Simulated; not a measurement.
# 2H-VS2 monolayer in a perpendicular field, part 2 of 2

Wanted: the out-of-plane response of the 2H-VS2 monolayer. A positive field points along +c.

Plane-wave DFT, PBE-D3(BJ), built-in PAW.

So far. Step 2 (Relaxation): The lattice constant a goes from 3.170 to 3.142 Å.

### Step 3. Single point, field 0

A sawtooth potential applies the field, turning back in the middle of the vacuum. With the dipole correction the typed value is the field outside the slab. The induced dipole is small, so the SCF threshold is tight.

The cell differs from the one that the last finished run ended in (c 37.448 → 20.985 Å).

File input.yaml:

```yaml
crystal:
  lattice:
    - [3.1421592699, 0.0, 0.0]
    - [-1.5710796349, 2.7211897505, 0.0]
    - [0.0, 0.0, 20.9848471618]
  atoms:
    - { symbol: S, position: [0.3333333333, 0.6666666667, 0.4288808935], spin: -0.02 }
    - { symbol: V, position: [0.0, 0.0, 0.5], spin: 0.74 }
    - { symbol: S, position: [0.3333333333, 0.6666666667, 0.5711191065], spin: -0.02 }
magnetization:
  spin_polarized: true
kpoints:
  mp_grid: { grid: [18, 18, 1] }
  band_path:
    path: [[0, 0, 0], [0.5, 0, 0], [0.33333333, 0.33333333, 0], [0, 0, 0]]
    npoints: 16
hamiltonian:
  xc: pbe
  dispersion: d3bj
scf:
  occupations: { method: fermi_dirac, width: 0.02585 }
  convergence: { dr2_threshold: 1.0e-10 }
efield:
  axis: 3
  dipole_correction: true
  ramp_position: 0.97
  ramp_width: 0.06
  amplitude: 0
output:
  dos: { projected: true, e_range: [-6, 5] }
  write_potential: true
  write_density: true
  volumetric_format: npy
  elf: true
```

Started as:

```sh
dft run input.yaml --threads 2 --pin off --max-ram 3072MiB --backend cpu --events-out ev --progress --plain --runs-dir out
```

Numbers of over 12 decimals in the logs are rounded to 6 here.

The log of the run:

```text
[...]
Crystal: 3 atoms, lattice volume = 179.429 Å³
Basis set: ecut = 420 eV, 3467 PW (Γ)
Bands: 17, of which v1, the nominal top of the filled ones, is band 13 counted from 1 (12 counted from 0)
Symmetry: 6 space group operations
k-points: 37 of 324 (time reversal used)
[...]
Starting moments: Σ|m| = 0.78 μB on 3 of 3 sites
[...]
SCF iter   1: F=—  HF=-4719.291111 eV  |F-HF|=—  |Δ(HF+E_count)|=         —  Δρ=2.17e-2 (↑2.17e-2 ↓1.18e-2)  dr2=2.06e0  dr2_m=1.55e-1  M=0.251 μB ∫|m|=0.297 μB  β_m=0.47  ethr=3.10e-3  p=0.000 e·Å  D=2.22e-14 V/Å  ΔV_dip=-0.00 eV  dr2_dipole=2.99e-8  V_vac-E_F(+/−)=6.49/6.49 eV  ⟨swp⟩=10.3  Hψ=9230  notcnv=0
[...]
efield: sawtooth ramp at fractional position 0.9700 (set: `efield.ramp_position`, or a place that a band, a saddle search or an elastic batch's reference lends), width 0.0600; the density the first Hamiltonian is built on has a dipole p = 0.000 e·Å; the dipole correction subtracts the counter field D = 2.22e-14 V/Å, which shifts the + side's vacuum level by -0.00 eV against the − side's; the planar-averaged density in the ramp window peaks in size at 1.3e-6 e/Å³
[...]
SCF iter   2: F=—  HF=-4719.419796 eV  |F-HF|=—  |Δ(HF+E_count)|=   1.29e-1  Δρ=1.18e-2 (↑1.18e-2 ↓6.80e-3)  dr2=4.81e-1  dr2_m=3.72e-2  M=0.288 μB ∫|m|=0.321 μB  β_m=0.42  ethr=3.10e-3  p=0.000 e·Å  D=5.61e-5 V/Å  ΔV_dip=-0.00 eV  dr2_dipole=7.56e-8  V_vac-E_F(+/−)=5.84/5.84 eV  ⟨swp⟩=2.1  Hψ=2604  notcnv=0  defer=4
density mixer auto → msr1: a metal under ldos (density of states about μ 1.06 of a free-electron gas's, 12 screened modes)
SCF iter   3: F=—  HF=-4719.946311 eV  |F-HF|=—  |Δ(HF+E_count)|=   5.27e-1  Δρ=4.44e-3 (↑3.06e-3 ↓4.44e-3)  dr2=8.98e-2  dr2_m=2.62e-3  M=0.404 μB ∫|m|=0.438 μB  β_m=0.58  ethr=1.92e-3  p=0.000 e·Å  D=4.57e-5 V/Å  ΔV_dip=-0.00 eV  dr2_dipole=7.05e-8  V_vac-E_F(+/−)=5.62/5.62 eV  ⟨swp⟩=2.0  Hψ=2068  notcnv=0  defer=4
[...]
SCF iter  15: F=-4720.073131 eV  HF=-4720.073131 eV  |F-HF|=7.28e-12  |Δ(HF+E_count)|=  6.18e-11  Δρ=4.66e-8 (↑4.66e-8 ↓3.25e-8)  dr2=1.30e-11  dr2_m=2.63e-13  M=0.970 μB ∫|m|=1.140 μB  ethr=1.00e-12  p=0.000 e·Å  D=7.84e-8 V/Å  ΔV_dip=-0.00 eV  dr2_dipole=1.82e-13  V_vac-E_F(+/−)=5.93/5.93 eV  ⟨swp⟩=2.3  Hψ=4584  notcnv=0
SCF 1 converged in 15 iterations: F = -4720.073131 eV  dr2 = 1.30e-11
[...]
NSCF: frozen V_eff on 49 k-points
efield: sawtooth ramp at fractional position 0.9700 (kept from the solve that this one continues, or follows in the run), width 0.0600; the density the first Hamiltonian is built on has a dipole p = 0.000 e·Å; the dipole correction subtracts the counter field D = 7.84e-8 V/Å, which shifts the + side's vacuum level by -0.00 eV against the − side's; the planar-averaged density in the ramp window peaks in size at 1.4e-6 e/Å³
SCF converged after 15 iterations
Magnetization: 0.9702 μB (12.9851 up, 12.0149 down)
Absolute magnetization: 1.1401 μB (∫|ρ↑−ρ↓|, with the PAW one-centre terms)
[...]
Per-site moments (μB) at R_I (Å): [(-0.023761, 0.969014), (0.786564, 0.969014), (-0.023761, 0.969014)]
Free energy (F): -4720.073131 eV
[...]
Internal energy: -4720.071313 eV  (E = F + TS)
E sigma→0 (E₀):  -4720.072222 eV
Entropy (-TS):   -0.001818 eV (-0.606 meV/atom)
Fermi energy:    -1.690937 eV
Dipole field:    D = -0.000001 V/Å  (p = -0.000001 e·Å, saw-weighted, corrected)
Work function:   Φ+ = 5.9274 eV   Φ− = 5.9274 eV
Levels:          The Fermi level and band energies are counted from a zero that moves with the ramp; work functions are not
[...]
--- Band table (eV; the first three rows and the last of 74) ---
  k-point 0 ↑: bands = [... 9 lower, -3.2793, -2.7453, -2.7453, -1.6810, 0.9307, 0.9307, 1.0713, 1.0713]
  k-point 1 ↑: bands = [... 9 lower, -3.3997, -2.8085, -2.6856, -1.6985, 0.8260, 0.9219, 0.9799, 1.0060]
  k-point 2 ↑: bands = [... 9 lower, -3.6693, -2.9793, -2.6251, -1.7633, 0.5835, 0.6156, 0.8285, 1.1083]
  k-point 36 ↓: bands = [... 9 lower, -4.9390, -4.7544, -3.1304, -0.8907, 0.3152, 1.0549, 1.3476, 2.3327]
```

The job ended after 20 s (2 threads of Arm Neoverse V2, shared host; peak memory 0.57 GiB).

Numbers from this step:

| Item | Value |
| --- | --- |
| energy at zero smearing | -4720.0722 eV |
| total moment | 0.9702 μB |
| site moments | -0.02376, 0.7866, -0.02376 μB |
| work function, upper face | 5.927 eV |
| dipole along the normal | -5.23e-7 e·Å |

Running mean over a fixed 2.8 Å (it still follows the layers) of the planar mean; the ramp of the sawtooth is left out. Electron's electrostatic potential energy less the Fermi level against z:

z (Å), electron's electrostatic potential energy less the Fermi level (eV) and a bar from the least value:
```
      3.0       5.93 ##############################
      3.5       5.93 ##############################
      4.0       5.93 ##############################
      4.5       5.93 ##############################
      5.0       5.93 ##############################
      5.5       5.92 ##############################
      6.0       5.89 ##############################
      6.5       5.75 ##############################
      7.0       5.06 ############################
      7.5       3.02 ########################
      8.0       0.54 ##################
      8.5      -1.68 #############
      9.0      -4.24 ########
      9.5      -6.73 ##
     10.0      -7.73 
     10.5      -7.75 
     11.0      -7.72 
     11.5      -6.67 ##
     12.0      -4.15 ########
     12.5      -1.61 #############
     13.0       0.61 ##################
     13.5       3.10 ########################
     14.0       5.10 ############################
     14.5       5.75 ##############################
     15.0       5.89 ##############################
     15.5       5.92 ##############################
     16.0       5.93 ##############################
     16.5       5.93 ##############################
     17.0       5.93 ##############################
     17.5       5.93 ##############################
     18.0       5.93 ##############################
```

The density of states has structure finer than the step of the table below, so its rows give means over 0.25 eV, whole bins alone (the curve runs from -6 to 1.99 eV). Peaks (eV: height): total -4.700: 6.08, -3.680: 5.47, -3.240: 3.51, -1.340: 9.09, -0.790: 4.10, 1.250: 3.16, 1.550: 14.4; up -4.700: 4.74, -3.680: 3.81, -1.450: 3.22, -0.600: 3.06, 1.250: 3.16, 1.550: 14.4; down -4.620: 3.33, -3.520: 3.65, -3.240: 2.92, -2.360: 1.77, -1.340: 7.41, -0.790: 3.42, 0.290: 2.49.

The density of states by energy, zero at the Fermi level; means over each step; values in states/eV a cell:

| energy (eV) | total | up | down |
| --- | --- | --- | --- |
| -5.75 | 0.338 | 0.306 | 0.0315 |
| -5.50 | 0.967 | 0.532 | 0.435 |
| -5.25 | 1.40 | 0.877 | 0.527 |
| -5.00 | 2.10 | 1.13 | 0.965 |
| -4.75 | 3.22 | 1.94 | 1.29 |
| -4.50 | 2.79 | 0.738 | 2.05 |
| -4.25 | 0.919 | 0.452 | 0.467 |
| -4.00 | 1.21 | 0.804 | 0.406 |
| -3.75 | 3.82 | 2.76 | 1.06 |
| -3.50 | 3.16 | 0.776 | 2.39 |
| -3.25 | 1.35 | 0.593 | 0.756 |
| -3.00 | 2.23 | 1.25 | 0.981 |
| -2.75 | 2.54 | 1.37 | 1.17 |
| -2.50 | 2.82 | 1.50 | 1.33 |
| -2.25 | 2.36 | 1.05 | 1.31 |
| -2.00 | 2.18 | 1.23 | 0.956 |
| -1.75 | 2.29 | 1.39 | 0.904 |
| -1.50 | 3.72 | 2.02 | 1.70 |
| -1.25 | 4.98 | 1.65 | 3.33 |
| -1.00 | 2.81 | 1.34 | 1.47 |
| -0.75 | 1.77 | 1.01 | 0.769 |
| -0.50 | 1.77 | 1.77 | 0 |
| -0.25 | 0.961 | 0.961 | 0 |
| 0.00 | 0.803 | 0.323 | 0.480 |
| 0.25 | 1.67 | 0 | 1.67 |
| 0.50 | 1.05 | 0 | 1.05 |
| 0.75 | 0.604 | 0.00502 | 0.599 |
| 1.00 | 0.561 | 0.384 | 0.177 |
| 1.25 | 1.37 | 1.37 | 0 |
| 1.50 | 3.37 | 3.37 | 0 |
| 1.75 | 1.59 | 1.59 | 0 |

Projected DOS per atom over height of the atomic layer and energy from the Fermi level. Layers: S V S from below.

Ten even steps from '0' (0.04 states/eV) to '9' (1.87 states/eV), each cell a mean:
```
141
191
030
020
060
030
050
252
727
868
343
343
454
424
313
747
212
313
646
323
101
000
```
Columns: height of the atomic layer (Å) from 9 to 12.0; rows upwards: energy from the Fermi level (eV) from -5.96 to 1.96.

Projected DOS per atom, spin up over height of the atomic layer and energy from the Fermi level. Layers: S V S from below.

Ten even steps from '0' (0.00 states/eV) to '9' (1.87 states/eV), each cell a mean:
```
141
191
030
000
000
010
050
141
313
434
232
121
232
212
101
323
212
101
323
212
101
000
```
Columns: height of the atomic layer (Å) from 9 to 12.0; rows upwards: energy from the Fermi level (eV) from -5.96 to 1.96.

Projected DOS per atom, spin down over height of the atomic layer and energy from the Fermi level. Layers: S V S from below.

Values in states/eV, 22 rows by 3 columns, each cell a mean:
```
0.00 0.00 0.00
0.00 0.00 0.00
0.01 0.05 0.01
0.05 0.53 0.05
0.10 1.23 0.10
0.05 0.42 0.05
0.00 0.00 0.00
0.22 0.10 0.22
0.81 0.32 0.81
0.78 0.66 0.78
0.32 0.29 0.32
0.38 0.42 0.38
0.43 0.42 0.43
0.42 0.22 0.42
0.35 0.19 0.35
0.79 0.36 0.79
0.17 0.08 0.17
0.42 0.24 0.42
0.61 0.35 0.61
0.30 0.16 0.30
0.17 0.08 0.17
0.00 0.00 0.00
```
Columns: height of the atomic layer (Å) from 9 to 12.0; rows upwards: energy from the Fermi level (eV) from -5.96 to 1.96.

Deep bands are left out, so band numbers here count from the lowest band kept and differ from the log's. The electronic bands at the labelled points (eV, zero at the Fermi level; # counts the bands kept):

| point | up #5 | up #6 | up #7 | up #8 | down #4 | down #5 | down #6 | down #7 |
| --- | --- | --- | --- | --- | --- | --- | --- | --- |
| Γ | -1.05 | -1.05 | 0.01 | 2.62 | -1.57 | -0.79 | -0.79 | 0.97 |
| halfway | -1.60 | -1.18 | -0.54 | 1.64 | -1.70 | -1.26 | -1.15 | 0.35 |
| M | -1.47 | -0.99 | -0.74 | 1.23 | -2.34 | -1.34 | -0.93 | 0.06 |
| halfway | -2.50 | -1.49 | -0.31 | 1.15 | -2.75 | -2.37 | -1.35 | 0.49 |
| K | -3.11 | -1.60 | -0.04 | 0.86 | -3.25 | -3.06 | -1.44 | 0.80 |
| halfway | -1.89 | -0.95 | -0.58 | 1.50 | -2.39 | -1.64 | -0.89 | 0.31 |
| Γ | -1.05 | -1.05 | 0.01 | 2.62 | -1.57 | -0.79 | -0.79 | 0.97 |

Site moment by atom:

| atom | site moment (μB) |
| --- | --- |
| S1 | -0.024 |
| V2 | 0.787 |
| S3 | -0.024 |

Spin density in the ca plane at fractional y = 0.667, with atoms of S within 0.2 Å of it.

Ten even steps from '0' (-1.86 × 1e-2 e/Å³) to '9' (9.15 × 1e-2 e/Å³), each cell a mean:
```
11111111111111111111122597321111111111111111
11111111111111111111122597321111111111111111
11111111111111111111112465211111111111111111
11111111111111111121001232100112111111111111
11111111111111111232100111000232211111111111
11111111111111111233100111001232211111111111
11111111111111111121000222100122111111111111
11111111111111111111112354211111111111111111
```
Columns run along c (16.0 Å, from fractional 0.08 to 0.85 of the cell), rows up along a (3.1 Å). Atoms in or near the plane, at fractional coordinates: S at (0.43, 0.33), S at (0.57, 0.33).

Valence density in the ca plane at fractional y = 0.667, with atoms of S within 0.2 Å of it. It is the smooth field of the valence electrons, not physical close to the nuclei.

Values in units of 1e-1 e/Å³, 5 rows by 16 columns, each cell a mean:
```
0.0 0.0 0.0 0.0 0.0 0.0 0.5 1.9 3.4 3.4 1.9 0.5 0.0 0.0 0.0 0.0
0.0 0.0 0.0 0.0 0.0 0.1 1.2 4.5 3.5 3.5 4.5 1.2 0.1 0.0 0.0 0.0
0.0 0.0 0.0 0.0 0.0 0.2 4.3 9.4 5.6 5.6 9.4 4.3 0.2 0.0 0.0 0.0
0.0 0.0 0.0 0.0 0.0 0.2 5.3 8.2 6.1 6.1 8.2 5.3 0.2 0.0 0.0 0.0
0.0 0.0 0.0 0.0 0.0 0.1 2.1 7.2 4.1 4.1 7.2 2.1 0.1 0.0 0.0 0.0
```
Columns run along c (16.0 Å, from fractional 0.08 to 0.85 of the cell), rows up along a (3.1 Å). Atoms in or near the plane, at fractional coordinates: S at (0.43, 0.33), S at (0.57, 0.33).

ELF in the ca plane at fractional y = 0.667, with atoms of S within 0.2 Å of it. It is the smooth field of the valence electrons, not physical close to the nuclei.

Ten even steps from '0' (0.00) to '9' (0.94), each cell a mean:
```
00000000000000000012332111133321000000000000
00000000000000000012221111123210000000000000
00000000000000012467775211477775310000000000
00000000000000147899888523788899852000000000
00000000000001368997237624762499974100000000
00000000000001368997137624751399974200000000
00000000000000147998788523787899863100000000
00000000000000013578886311478876420000000000
```
Columns run along c (16.0 Å, from fractional 0.08 to 0.85 of the cell), rows up along a (3.1 Å). Atoms in or near the plane, at fractional coordinates: S at (0.43, 0.33), S at (0.57, 0.33).

The work function of the upper face is 5.93 eV.

### Step 4. Single point, field 0.1 V/Å

Changes to input.yaml since step 3:

```diff
@@ -27,5 +27,4 @@
   ramp_width: 0.06
-  amplitude: 0
+  amplitude: 0.1
 output:
-  dos: { projected: true, e_range: [-6, 5] }
   write_potential: true
@@ -33,2 +32 @@
   volumetric_format: npy
-  elf: true
```

The log of the run:

```text
[...]
Crystal: 3 atoms, lattice volume = 179.429 Å³
Basis set: ecut = 420 eV, 3467 PW (Γ)
Bands: 17, of which v1, the nominal top of the filled ones, is band 13 counted from 1 (12 counted from 0)
Symmetry: 6 space group operations
k-points: 37 of 324 (time reversal used)
[...]
Starting moments: Σ|m| = 0.78 μB on 3 of 3 sites
[...]
k-point 0 ↑: bands = [... 9 lower, -3.2798, -2.7457, -2.7457, -1.6813, 0.9302, 0.9302, 1.0710, 1.0710]
  k-point 1 ↑: bands = [... 9 lower, -3.4001, -2.8089, -2.6860, -1.6988, 0.8255, 0.9217, 0.9789, 1.0063]
  k-point 2 ↑: bands = [... 9 lower, -3.6697, -2.9796, -2.6255, -1.7635, 0.5822, 0.6160, 0.8281, 1.1080]
  k-point 36 ↓: bands = [... 9 lower, -4.9395, -4.7547, -3.1307, -0.8911, 0.3148, 1.0545, 1.3472, 2.3323]
[key lines of the parts left out:]
SCF converged after 15 iterations
Magnetization: 0.9702 μB (12.9851 up, 12.0149 down)
Free energy (F): -4720.074330 eV
Fermi energy:    -1.691273 eV
Dipole field:    D = 0.024177 V/Å  (p = 0.023974 e·Å, saw-weighted, corrected)
```

Wall time 21 s (2 threads); peak memory 0.57 GiB.

The dipole is 0.0240 e·Å.

### Step 5. Atoms held, field -0.1 V/Å

Changes to input.yaml since step 4:

```diff
@@ -27,3 +27,3 @@
   ramp_width: 0.06
-  amplitude: 0.1
+  amplitude: -0.1
 output:
```

The log of the run:

```text
[...]
Crystal: 3 atoms, lattice volume = 179.429 Å³
Basis set: ecut = 420 eV, 3467 PW (Γ)
Bands: 17, of which v1, the nominal top of the filled ones, is band 13 counted from 1 (12 counted from 0)
Symmetry: 6 space group operations
k-points: 37 of 324 (time reversal used)
[...]
Starting moments: Σ|m| = 0.78 μB on 3 of 3 sites
[...]
k-point 0 ↑: bands = [... 9 lower, -3.2798, -2.7457, -2.7457, -1.6813, 0.9302, 0.9302, 1.0710, 1.0710]
  k-point 1 ↑: bands = [... 9 lower, -3.4001, -2.8089, -2.6860, -1.6988, 0.8255, 0.9217, 0.9789, 1.0063]
  k-point 2 ↑: bands = [... 9 lower, -3.6697, -2.9796, -2.6255, -1.7635, 0.5822, 0.6160, 0.8281, 1.1080]
  k-point 36 ↓: bands = [... 9 lower, -4.9395, -4.7547, -3.1307, -0.8911, 0.3148, 1.0545, 1.3472, 2.3323]
[key lines of the parts left out:]
SCF converged after 14 iterations
Magnetization: 0.9702 μB (12.9851 up, 12.0149 down)
Free energy (F): -4720.074330 eV
Fermi energy:    -1.691273 eV
Dipole field:    D = -0.024174 V/Å  (p = -0.023971 e·Å, saw-weighted, corrected)
```

It took 20 s on 2 threads; peak memory 0.57 GiB.

The dipole is -0.0240 e·Å.

### Step 6. Response, atoms held

This step: plane-wave DFT, PBE-D3(BJ), built-in PAW; response to a field along the normal, atoms held.

The dipoles give the slope, and the difference of two potentials shows where the field is screened.

This step gave:

| Property | Result |
| --- | --- |
| equivalent conductor thickness p/(ε₀AE) | 5.073 Å |
| distance between the outer atoms | 2.985 Å |

Table of dipole of the cell by applied field:

| applied field (V/Å) | dipole of the cell (e·Å) |
| --- | --- |
| -0.1000 | -0.0240 |
| 0.0000 | -5.2e-7 |
| 0.1000 | 0.0240 |

The total moment stays at 0.970 μB for applied field from -0.1 to 0.1 V/Å.

Local field over the applied field, running mean. From the potentials at -0.1 and 0.1 V/Å; running mean over 2.5 Å. Local field over applied field against z:

| z (Å) | local field over applied field |
| --- | --- |
| 4.5 | 0.999 |
| 5.0 | 0.997 |
| 5.5 | 0.990 |
| 6.0 | 0.971 |
| 6.5 | 0.922 |
| 7.0 | 0.817 |
| 7.5 | 0.658 |
| 8.0 | 0.480 |
| 8.5 | 0.299 |
| 9.0 | 0.154 |
| 9.5 | 0.0732 |
| 10.0 | 0.0396 |
| 10.5 | 0.0250 |
| 11.0 | 0.0404 |
| 11.5 | 0.0746 |
| 12.0 | 0.157 |
| 12.5 | 0.304 |
| 13.0 | 0.485 |
| 13.5 | 0.663 |
| 14.0 | 0.821 |
| 14.5 | 0.924 |
| 15.0 | 0.972 |
| 15.5 | 0.991 |
| 16.0 | 0.997 |
| 16.5 | 0.999 |

Electrons, planar mean, per unit field. Induced electron density against z:

z (Å), induced electron density (e/Å³ per V/Å) and a bar from the least value:
```
     4.08    0.00000 ###############
     4.52    0.00000 ###############
     4.95    0.00001 ###############
     5.39    0.00003 ###############
     5.83    0.00009 ###############
     6.27    0.00023 ################
     6.70    0.00057 #################
     7.14    0.00132 ####################
     7.58    0.00267 #########################
     8.02    0.00381 ##############################
     8.45    0.00243 #########################
     8.89    0.00065 ##################
     9.33    0.00103 ###################
     9.76   -0.00044 #############
    10.20   -0.00076 ############
    10.78    0.00076 ##################
    11.22    0.00044 #################
    11.66   -0.00103 ###########
    12.10   -0.00065 ############
    12.53   -0.00243 #####
    12.97   -0.00381 
    13.41   -0.00267 #####
    13.84   -0.00132 ##########
    14.28   -0.00057 #############
    14.72   -0.00023 ##############
    15.16   -0.00009 ###############
    15.59   -0.00003 ###############
    16.03   -0.00001 ###############
    16.47    0.00000 ###############
    16.90    0.00000 ###############
```

By hand: between -0.1 and 0.1 V/Å the dipole changes by 0.04795 e·Å, a slope of 0.2397 e·Å²/V. A perfect conductor of thickness t has p = ε₀AEt, so t = 180.95 × 0.2397 / 8.550 = 5.07 Å (e/ε₀ = 180.95 V·Å, A in Å²).

The induced dipole is that of a conductor 5.07 Å thick.

### Step 7. Summary of results

```json
{
  "gap without field": "none",
  "work function, upper face": "5.93 eV",
  "equivalent conductor thickness, atoms held": "5.07 Å"
}
```

The induced dipole equals that of a perfect conductor 5.07 Å thick, while the outer atoms lie 2.98 Å apart. There is no gap over 0.03 eV, with or without the field. For an open d or f shell that can be the fault of a semilocal functional without a Hubbard term. The magnetic order is the one reached from the typed start; other orders were not compared.

[Logs are printed without paths, hosts, clocks, repeated set-up lines and the standing remarks that a program may print on its own settings, such as how far it seeks lower states.]

[Hosts, paths, dates, database ids (printed as entryN), source tags and the programs' standing remarks are cut or masked in the printed files.]

[Maps of the electrostatic potential energy from the program leave out the sawtooth potential of an applied field or a dipole correction, so their vacuum need not be flat; planar profiles and work functions include it.]
